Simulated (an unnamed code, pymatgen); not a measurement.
# An unknown phase: cell and symmetry from its lines

The list is the powder pattern of one crystalline phase, taken with X-rays of λ = 0.1173 Å. It contains S and Be. Its calculated density is 2.84 g/cm³.

Simulated with pymatgen: kinematic powder X-ray diffraction, neutral independent atoms without anomalous dispersion, Lorentz-polarisation factor of an unpolarised beam without monochromator; isotropic B of 1.81 Å² (S) and 2.55 Å² (Be). In this Laue class inequivalent planes fall at the same angle; a line is named by one strong member, which may differ between radiations. Listed are all lines between 0° and 7°, the first 19.

| 2θ (°) | d (Å) | I |
| --- | --- | --- |
| 2.302 | 2.9201 | 19.6 |
| 2.774 | 2.4233 | 100.0 |
| 3.095 | 2.1714 | 12.2 |
| 3.858 | 1.7425 | 14.9 |
| 3.987 | 1.6859 | 21.9 |
| 4.604 | 1.4601 | 1.8 |
| 4.644 | 1.4476 | 0.4 |
| 4.858 | 1.3839 | 13.3 |
| 5.049 | 1.3317 | 12.2 |
| 5.184 | 1.2970 | 9.6 |
| 5.549 | 1.2116 | 3.7 |
| 6.092 | 1.1037 | 1.2 |
| 6.122 | 1.0983 | 0.7 |
| 6.193 | 1.0857 | 1.1 |
| 6.286 | 1.0697 | 9.1 |
| 6.541 | 1.0280 | 3.5 |
| 6.608 | 1.0177 | 1.1 |
| 6.835 | 0.9839 | 2.8 |
| 6.909 | 0.9734 | 2.2 |

Find the lattice, the cell and the symmetry.

The lines index on hexagonal axes, where 1/d² = 4(h² + hk + k²)/(3a²) + l²/c². Least squares over the listed lines gives 4/(3a²) = 0.117274 and 1/c² = 0.053021 Å⁻².

| 2θ (°) | 1/d² obs | hkl | 1/d² calc |
| --- | --- | --- | --- |
| 2.302 | 0.11730 | 100 | 0.11727 |
| 2.774 | 0.17033 | 011 | 0.17030 |
| 3.095 | 0.21202 | 002 | 0.21208 |
| 3.858 | 0.32940 | 102 | 0.32936 |
| 3.987 | 0.35178 | 110 | 0.35182 |
| 4.604 | 0.46902 | 200 | 0.46910 |
| 4.644 | 0.47721 | 003 | 0.47719 |
| 4.858 | 0.52217 | 201 | 0.52212 |
| 5.049 | 0.56401 | 112 | 0.56391 |
| 5.184 | 0.59456 | 103 | 0.59446 |
| 5.549 | 0.68116 | 022 | 0.68118 |
| 6.092 | 0.82086 | 210 | 0.82092 |
| 6.122 | 0.82896 | 113 | 0.82901 |
| 6.193 | 0.84828 | 004 | 0.84833 |
| 6.286 | 0.87392 | 121 | 0.87394 |
| 6.541 | 0.94618 | 203 | 0.94629 |
| 6.608 | 0.96564 | 104 | 0.96561 |
| 6.835 | 1.03305 | 212 | 1.03300 |
| 6.909 | 1.05551 | 300 | 1.05547 |

Cell: a = 3.372 Å, c = 4.343 Å; volume 42.8 Å³.

In the true structure no condition holds for general hkl: the lattice is primitive. The space group sets no further condition on zones or rows. Absences alone leave P3, P-3, P312, P321, P3m1, P31m, P-31m, P-3m1, P6, P-6, P6/m, P622, P6mm, P-6m2, P-62m and P6/mmm; intensities must choose among them.

The cell's mass is ρV/1.6605 = 73 u, which 1 × BeS2 (73.14 u each) matches.

The pattern was computed from this structure, BeS₂, P-3m1 (no. 164):

```
site  atom    x    y       z
  2d     S  2/3  1/3  0.7366
  1a    Be    0    0       0
```

The structure is made up (other elements in a known structure type) and was relaxed with DFT (PBE) in that symmetry; it need not be stable.

Measured cost of the runs behind these results (BeS2), all on 4 threads of Arm Neoverse V2, shared host:

| program | run | level | atoms | k-mesh | cutoff | wall time |
| --- | --- | --- | --- | --- | --- | --- |
| pymatgen | X-ray powder pattern | – | – | – | – | 1 s |
| unnamed code | cell relaxation | PBE | 3 | 9×9×6 | 420 eV | 3.6 s |

[Logs are printed without paths, hosts, clocks, repeated set-up lines and the standing remarks that a program may print on its own settings, such as how far it seeks lower states.]

[A formula made up here can match a known compound.]
